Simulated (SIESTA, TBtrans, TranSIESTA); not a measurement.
# 3 Ti atoms in a Pd chain (relaxed at zero bias, lead layers held): electron transport

Which level of theory is enough for the transmission of 3 Ti atoms in a Pd chain (relaxed at zero bias, lead layers held)? The current runs along the third cell vector; the first and last atoms are layers of the leads.

Program: SIESTA 5.4.2, TranSIESTA 5.4.2 and TBtrans 5.4.2. Level of theory: PBE, numerical atomic orbitals (DZP), PseudoDojo norm-conserving files converted to PSML; other levels are named step by step, in the first sound run; inputs show where later runs differ. Results are calculated unless marked as measured.

In doubt: a PseudoDojo file used here is known to give poor structures and forces, which bears on pressures, cells, forces and phonons.

### 1. The structure

The cell holds 13 atoms: 10 Pd and 3 Ti. Cell: a = 9.000 Å, b = 9.000 Å, c = 31.781 Å, α = 90.0°, β = 90.0°, γ = 90.0°. Regions: left electrode layer, 3 atoms (3 Pd); scattering region, 7 atoms (4 Pd and 3 Ti); right electrode layer, 3 atoms (3 Pd). Vacuum lies along a and b. The structure's axis is c.

### 2. Relaxation with the leads held

The cell was put together by a script, and a conductance hangs on how the channel binds, so the channel relaxes first, in a cell of fixed length. The input lists the atoms that are held; the electrode layers are among them, since they must match the electrode run.

Contents of RELAX.fdf:

```
SystemLabel RELAX
NumberOfAtoms 13
NumberOfSpecies 2
%block ChemicalSpeciesLabel
  1 46 Pd
  2 22 Ti
%endblock ChemicalSpeciesLabel
LatticeConstant 1.0 Ang
%block LatticeVectors
  9.000000 0.000000 0.000000
  0.000000 9.000000 0.000000
  0.000000 0.000000 31.781200
%endblock LatticeVectors
AtomicCoordinatesFormat Ang
%block AtomicCoordinatesAndAtomicSpecies
  4.500000 4.500000 1.250000 1
  4.500000 4.500000 3.750000 1
  4.500000 4.500000 6.250000 1
  4.500000 4.500000 8.750000 1
  4.500000 4.500000 11.250000 1
  4.500000 4.500000 13.590600 2
  4.500000 4.500000 15.890600 2
  4.500000 4.500000 18.190600 2
  4.500000 4.500000 20.531200 1
  4.500000 4.500000 23.031200 1
  4.500000 4.500000 25.531200 1
  4.500000 4.500000 28.031200 1
  4.500000 4.500000 30.531200 1
%endblock AtomicCoordinatesAndAtomicSpecies
XC.Functional GGA
XC.Authors PBE
PAO.BasisSize DZP
PAO.EnergyShift 0.01 Ry
PAO.SplitNorm 0.15
Mesh.Cutoff 300 Ry
ElectronicTemperature 800 K
Spin non-polarized
MaxSCFIterations 100
SCF.MustConverge false
SCF.DM.Tolerance 0.0002
SCF.H.Tolerance 0.002 eV
SCF.Mixer.Method Pulay
SCF.Mixer.Weight 0.1
SCF.Mixer.History 10
WriteMullikenPop 1
%block kgrid.MonkhorstPack
  1 0 0 0.0
  0 1 0 0.0
  0 0 3 0.0
%endblock kgrid.MonkhorstPack
MD.TypeOfRun Broyden
MD.Steps 40
MD.MaxForceTol 0.05 eV/Ang
MD.MaxDispl 0.15 Ang
Geometry.Must.Converge false
WriteForces true
WriteMDXmol true
%block Geometry.Constraints
  atom [1 -- 3]
  atom [11 -- 13]
%endblock Geometry.Constraints
```

Launch:

```console
$ OMP_NUM_THREADS=1 mpirun -n 4 siesta RELAX.fdf > relax.out
```

What it wrote:

```text
[set-up: chosen lines alone; mixer, timer, moment and ruler lines and repeats of a warning are left out throughout]
                           *  WELCOME TO SIESTA  *
reinit: Reading from file RELAX.fdf
reinit: System Label: RELAX
Semicore shell(s) with  8 electrons included in the valence for Pd
Semicore shell(s) with  8 electrons included in the valence for Ti
%block PAO.Basis                 # Define Basis set
# WARNING: This information might be incomplete!
Pd                    5                    # Species label, number of l-shells
 n=4   0   1                         # n, l, Nzeta
   2.568
   1.000
 n=5   0   2                         # n, l, Nzeta
   7.504      5.540
   1.000      1.000
 n=4   1   1                         # n, l, Nzeta
   2.914
   1.000
 n=5   1   1                         # n, l, Nzeta
   7.504
   1.000
 n=4   2   2                         # n, l, Nzeta
   4.908      3.224
   1.000      1.000
Ti                    5                    # Species label, number of l-shells
 n=3   0   1                         # n, l, Nzeta
   2.839
   1.000
 n=4   0   2                         # n, l, Nzeta
   7.610      5.692
   1.000      1.000
 n=3   1   1                         # n, l, Nzeta
   3.183
   1.000
 n=4   1   1                         # n, l, Nzeta
   7.610
   1.000
 n=3   2   2                         # n, l, Nzeta
   5.233      3.462
   1.000      1.000
%endblock PAO.Basis
siesta: System type = chain
initatomlists: Number of atoms, orbitals, and projectors:     13   247   234
redata: Spin configuration                          = none
redata: Mesh Cutoff                                 =   300.0000 Ry
redata: Max. number of SCF Iter                     =      100
Total number of electrons:   216.000000
siesta: k-grid: Number of k-points = 2
  [ 1 -- 3 ]
  [ 11 -- 13 ]
                        Begin Broyden opt. move =      0
Attempting to read DM from file... Failed...
InitMesh: MESH = 96 x 96 x 360 = 3317760
InitMesh: Mesh cutoff (required, used) =   300.000   314.456 Ry
[...]
iscf     Eharris(eV)        E_KS(eV)     FreeEng(eV)     dDmax    Ef(eV) dHmax(eV)
   scf:    1   -40569.349101   -41302.754593   -41302.904928  1.672698 -4.553416 85.965085
   scf:    2    -6483.587035   -31083.793627   -31084.085094  2.224425 -3.213745397.256880
   scf:    3   -41765.264815   -41219.446217   -41219.960576  1.975094 -4.386413 98.961883
   scf:    4   -41605.371003   -41649.896360   -41650.380096  2.274543 -4.672947 13.044118
   scf:    5   -41657.848043   -41654.619218   -41655.108095  0.126083 -4.598979  8.781849
   scf:    6   -41661.212895   -41658.835939   -41659.326111  0.045742 -4.503237  4.187025
   scf:    7   -41656.130838   -41658.999363   -41659.555832  0.096722 -4.409856  4.165590
   scf:    8   -41659.412942   -41659.758534   -41660.286790  0.071273 -4.414786  1.395540
   scf:    9   -41657.562607   -41658.994214   -41659.555970  0.066678 -4.402704  4.290044
   scf:   10   -41602.421319   -41643.381618   -41644.145162  0.415537 -4.402666 17.449839
   scf:   11   -41652.980639   -41648.407178   -41649.158144  0.051917 -4.398487 14.489057
   scf:   12   -41659.498568   -41654.521728   -41655.248885  0.081612 -4.393436  9.854918
[... 139 or more further cycles, with the geometry moves between them ...]
   scf:    5   -41661.342559   -41660.029428   -41660.678089  0.107289 -4.337322  1.049262
   scf:    6   -41658.315591   -41659.370977   -41660.005519  0.026686 -4.340170  3.298933
   scf:    7   -41659.670243   -41659.526440   -41660.164923  0.005836 -4.340317  2.937003
   scf:    8   -41659.724460   -41659.628288   -41660.269424  0.004111 -4.340341  2.670666
   scf:    9   -41660.083651   -41659.881885   -41660.530445  0.011789 -4.340065  1.796692
   scf:   10   -41660.133350   -41660.035154   -41660.690260  0.012163 -4.339527  0.869352
   scf:   11   -41660.055427   -41660.045812   -41660.700736  0.001870 -4.339141  0.778806
   scf:   12   -41660.083598   -41660.078450   -41660.738804  0.009464 -4.339312  0.124733
   scf:   13   -41660.074093   -41660.077236   -41660.739610  0.003252 -4.339636  0.057753
   scf:   14   -41660.078422   -41660.077920   -41660.739781  0.000984 -4.339546  0.003638
   scf:   15   -41660.077783   -41660.077854   -41660.739779  0.000130 -4.339554  0.007422
   scf:   16   -41660.077911   -41660.077884   -41660.739782  0.000082 -4.339553  0.001921
SCF Convergence by DM+H criterion
max |DM_out - DM_in|         :     0.0000824072
max |H_out - H_in|      (eV) :     0.0019208539
SCF cycle converged after 16 iterations
[...]
siesta: E_KS(eV) =           -41660.0779
[...]
Max    0.033861    constrained
[...]
outcoor: Relaxed atomic coordinates (Ang):
[...]
siesta: Final energy (eV):
siesta:  Band Struct. =   -6627.456384
siesta:       Kinetic =   14420.678512
siesta:       Hartree =   31884.186829
siesta:         Edftu =       0.000000
siesta:       Eso     =       0.000000
siesta:    Ext. field =       0.000000
siesta:         Exch. =   -6098.040381
siesta:         Corr. =    -360.397533
siesta:     Bulk bias =       0.000000
siesta:   Exch.-corr. =   -6458.437914
siesta:  Ion-electron =  -79277.195818
siesta:       Ion-ion =   -2229.309492
siesta:       Ekinion =       0.000000
siesta: D3 dispersion =       0.000000
siesta:         Total =  -41660.077884
siesta:         Fermi =      -4.339553
siesta: Atomic forces (eV/Ang):
siesta:      1    0.000000    0.000000    0.001442
siesta:      2    0.000000   -0.000000   -0.088505
siesta:      3   -0.000000    0.000000    0.034701
siesta:      4    0.000000   -0.000000   -0.000832
siesta:      5   -0.000000   -0.000000   -0.022677
siesta:      6   -0.000000   -0.000000    0.033823
siesta:      7   -0.000000   -0.000000    0.000023
siesta:      8   -0.000000    0.000000   -0.033861
siesta:      9   -0.000000   -0.000000    0.022763
siesta:     10    0.000000   -0.000000    0.000718
siesta:     11   -0.000000    0.000000   -0.034664
siesta:     12   -0.000000   -0.000000    0.088506
siesta:     13    0.000000    0.000000   -0.001439
siesta: ----------------------------------------
siesta:    Tot   -0.000000   -0.000001   -0.000002
[...]
WARNING: BASIS_ENTHALPY and BASIS_HARRIS_ENTHALPY files are deprecated. They will be removed in future releases.
[...]
Mulliken Atomic Populations:
Atom #   charge [q] valence [e]  Species
     1    -0.000958   18.000958  Pd
     2    -0.009634   18.009634  Pd
     3    -0.011548   18.011548  Pd
     4    -0.035505   18.035505  Pd
     5    -0.104904   18.104904  Pd
     6     0.155249   11.844751  Ti
     7     0.014591   11.985409  Ti
     8     0.155260   11.844740  Ti
     9    -0.104900   18.104900  Pd
    10    -0.035508   18.035508  Pd
    11    -0.011549   18.011549  Pd
    12    -0.009635   18.009635  Pd
    13    -0.000958   18.000958  Pd
--------------------
 Total    -0.000000
[...]
Job completed
Job completed
```

Wall time 2.3 min (4 MPI ranks of Arm Neoverse V2, shared host); peak memory 1.2 GiB.

The steps of the relaxation:

```csv
step,energy less that of the first step (eV)
1,0.0000
2,-0.0671
3,-0.1023
4,-0.1078
5,-0.1046
6,-0.1085
7,-0.1278
```

The atoms that moved most (Å):

```csv
atom,dx,dy,dz,length
Pd9,0.000,0.000,-0.119,0.119
Pd5,0.000,0.000,0.119,0.119
Pd4,0.000,0.000,0.044,0.044
Pd10,0.000,0.000,-0.044,0.044
Ti8,0.000,0.000,-0.017,0.017
Ti6,0.000,0.000,0.017,0.017
```

The relaxed structure:

```xyz
13
Lattice="9.0000 0.0000 0.0000 0.0000 9.0000 0.0000 0.0000 0.0000 31.7812" Properties=species:S:1:pos:R:3
Pd    4.5000    4.5000    1.2500
Pd    4.5000    4.5000    3.7500
Pd    4.5000    4.5000    6.2500
Pd    4.5000    4.5000    8.7941
Pd    4.5000    4.5000   11.3690
Ti    4.5000    4.5000   13.6079
Ti    4.5000    4.5000   15.8906
Ti    4.5000    4.5000   18.1733
Pd    4.5000    4.5000   20.4122
Pd    4.5000    4.5000   22.9871
Pd    4.5000    4.5000   25.5312
Pd    4.5000    4.5000   28.0312
Pd    4.5000    4.5000   30.5312
```

Numbers from this step:

```
free energy                            : -41660.7398 eV
Fermi energy                           : -4.340 eV
orbitals                               : 247
largest force component on a free atom : 0.03386 eV/Å
geometry steps                         : 8
```

The path lists 7 of the run's 8 geometries; the energy of the last one is missing from the table. From the first geometry to the last the energy changes by -0.129 eV.

### 3. One principal layer of the lead

This step: PBE, numerical atomic orbitals (DZP), PseudoDojo norm-conserving files converted to PSML; periodic bulk run (SIESTA 5.4.2).

System of this step: principal layer of the lead. The cell holds 3 atoms: 3 Pd. Its edges and angles: a = 9.000 Å, b = 9.000 Å, c = 7.500 Å, α = 90.0°, β = 90.0°, γ = 90.0°. Vacuum lies along a and b. The structure's axis is c.

The half-infinite leads enter through self-energies, which come from the Hamiltonian of one bulk principal layer. This run also gives the lead's Fermi level, to which the junction is matched.

Contents of ELEC.fdf:

```
SystemLabel ELEC
NumberOfAtoms 3
NumberOfSpecies 2
%block ChemicalSpeciesLabel
  1 46 Pd
  2 22 Ti
%endblock ChemicalSpeciesLabel
LatticeConstant 1.0 Ang
%block LatticeVectors
  9.000000 0.000000 0.000000
  0.000000 9.000000 0.000000
  0.000000 0.000000 7.500000
%endblock LatticeVectors
AtomicCoordinatesFormat Ang
%block AtomicCoordinatesAndAtomicSpecies
  4.500000 4.500000 1.250000 1
  4.500000 4.500000 3.750000 1
  4.500000 4.500000 6.250000 1
%endblock AtomicCoordinatesAndAtomicSpecies
XC.Functional GGA
XC.Authors PBE
PAO.BasisSize DZP
PAO.EnergyShift 0.01 Ry
PAO.SplitNorm 0.15
Mesh.Cutoff 300 Ry
ElectronicTemperature 300 K
Spin non-polarized
MaxSCFIterations 200
SCF.MustConverge true
SCF.DM.Tolerance 0.0001
SCF.H.Tolerance 0.001 eV
SCF.Mixer.Method Pulay
SCF.Mixer.Weight 0.1
SCF.Mixer.History 10
WriteMullikenPop 1
%block kgrid.MonkhorstPack
  1 0 0 0.0
  0 1 0 0.0
  0 0 40 0.0
%endblock kgrid.MonkhorstPack
Diag.ParallelOverK true
TS.HS.Save true
TS.DE.Save true
```

Launch:

```console
$ OMP_NUM_THREADS=1 mpirun -n 4 siesta ELEC.fdf > dzp.lead.out
```

What it wrote:

```text
[set-up: chosen lines alone; mixer, timer, moment and ruler lines and repeats of a warning are left out throughout]
                           *  WELCOME TO SIESTA  *
reinit: Reading from file ELEC.fdf
reinit: System Label: ELEC
Semicore shell(s) with  8 electrons included in the valence for Pd
Semicore shell(s) with  8 electrons included in the valence for Ti
%block PAO.Basis                 # Define Basis set
# WARNING: This information might be incomplete!
Pd                    5                    # Species label, number of l-shells
 n=4   0   1                         # n, l, Nzeta
   2.568
   1.000
 n=5   0   2                         # n, l, Nzeta
   7.504      5.540
   1.000      1.000
 n=4   1   1                         # n, l, Nzeta
   2.914
   1.000
 n=5   1   1                         # n, l, Nzeta
   7.504
   1.000
 n=4   2   2                         # n, l, Nzeta
   4.908      3.224
   1.000      1.000
Ti                    5                    # Species label, number of l-shells
 n=3   0   1                         # n, l, Nzeta
   2.839
   1.000
 n=4   0   2                         # n, l, Nzeta
   7.610      5.692
   1.000      1.000
 n=3   1   1                         # n, l, Nzeta
   3.183
   1.000
 n=4   1   1                         # n, l, Nzeta
   7.610
   1.000
 n=3   2   2                         # n, l, Nzeta
   5.233      3.462
   1.000      1.000
%endblock PAO.Basis
siesta: System type = chain
initatomlists: Number of atoms, orbitals, and projectors:      3    57    54
redata: Spin configuration                          = none
redata: Mesh Cutoff                                 =   300.0000 Ry
redata: Max. number of SCF Iter                     =      200
Total number of electrons:    54.000000
siesta: k-grid: Number of k-points = 21
Attempting to read DM from file... Failed...
InitMesh: MESH = 96 x 96 x 80 = 737280
InitMesh: Mesh cutoff (required, used) =   300.000   314.456 Ry
[...]
iscf     Eharris(eV)        E_KS(eV)     FreeEng(eV)     dDmax    Ef(eV) dHmax(eV)
   scf:    1   -11046.843198   -11047.891799   -11047.917922  0.509138 -5.120919  1.994280
   scf:    2   -11048.102430   -11048.010226   -11048.034681  0.028209 -5.008280  1.238484
   scf:    3   -11048.090481   -11048.069455   -11048.092038  0.043257 -4.865896  0.395523
   scf:    4   -11048.097101   -11048.085219   -11048.107893  0.053011 -4.829856  0.199398
   scf:    5   -11048.087904   -11048.087060   -11048.110011  0.005683 -4.850061  0.043146
   scf:    6   -11048.077200   -11048.083830   -11048.107288  0.009953 -4.880965  0.228278
   scf:    7   -11048.088221   -11048.087241   -11048.110245  0.009130 -4.841546  0.006922
   scf:    8   -11048.087218   -11048.087240   -11048.110202  0.000836 -4.837961  0.029399
   scf:    9   -11048.087249   -11048.087248   -11048.110231  0.000401 -4.840068  0.017254
mix: Pulay -- inversion failed, > SVD [rank/size] 6 / 8
   scf:   10   -11048.087207   -11048.087233   -11048.110247  0.000607 -4.842701  0.000955
   scf:   11   -11048.087234   -11048.087233   -11048.110247  0.000004 -4.842693  0.001016
   scf:   12   -11048.087230   -11048.087232   -11048.110247  0.000033 -4.842835  0.000169
SCF Convergence by DM+H criterion
max |DM_out - DM_in|         :     0.0000331655
max |H_out - H_in|      (eV) :     0.0001687506
SCF cycle converged after 12 iterations
[...]
siesta: E_KS(eV) =           -11048.0872
[...]
Max    0.006943    constrained
[...]
siesta: Final energy (eV):
siesta:  Band Struct. =   -1674.834308
siesta:       Kinetic =    3737.737200
siesta:       Hartree =    8357.150941
siesta:         Edftu =       0.000000
siesta:       Eso     =       0.000000
siesta:    Ext. field =       0.000000
siesta:         Exch. =   -1629.856794
siesta:         Corr. =     -94.200904
siesta:     Bulk bias =       0.000000
siesta:   Exch.-corr. =   -1724.057697
siesta:  Ion-electron =  -20703.292955
siesta:       Ion-ion =    -715.624721
siesta:       Ekinion =       0.000000
siesta: D3 dispersion =       0.000000
siesta:         Total =  -11048.087232
siesta:         Fermi =      -4.842835
[...]
WARNING: BASIS_ENTHALPY and BASIS_HARRIS_ENTHALPY files are deprecated. They will be removed in future releases.
[...]
Mulliken Atomic Populations:
Atom #   charge [q] valence [e]  Species
     1    -0.000000   18.000000  Pd
     2     0.000001   17.999999  Pd
     3    -0.000000   18.000000  Pd
--------------------
 Total     0.000000
[...]
Job completed
Job completed
```

Wall time 3.8 s (4 MPI ranks); peak memory 0.75 GiB.

Numbers from this step:

```yaml
free_energy: -11048.1102 eV
fermi_energy: -4.843 eV
orbitals: 57
largest_coupling_past_the_next_principal_layer: 0 eV
```

SIESTA lists orbital radii in bohr. The longest on the lead's atoms, 7.50 bohr, is 3.97 Å, so two such orbitals overlap up to 7.94 Å; the nearest atoms of layers two apart are 10.00 Å apart. The projectors of the pseudopotentials let the Hamiltonian reach a little farther than the overlap.

The open system couples each principal layer to its neighbours alone. The stored Hamiltonian has no element past the next layer.

[end of part 1 of 4]

[Logs are printed without paths, hosts, clocks, repeated set-up lines and the standing remarks that a program may print on its own settings, such as how far it seeks lower states.]

[Hosts, paths, dates, database ids (printed as entryN), source tags and the programs' standing remarks are cut or masked in the printed files.]

[The hand estimate by Mott's formula is printed only where it lies within 25 % of the full integral.]
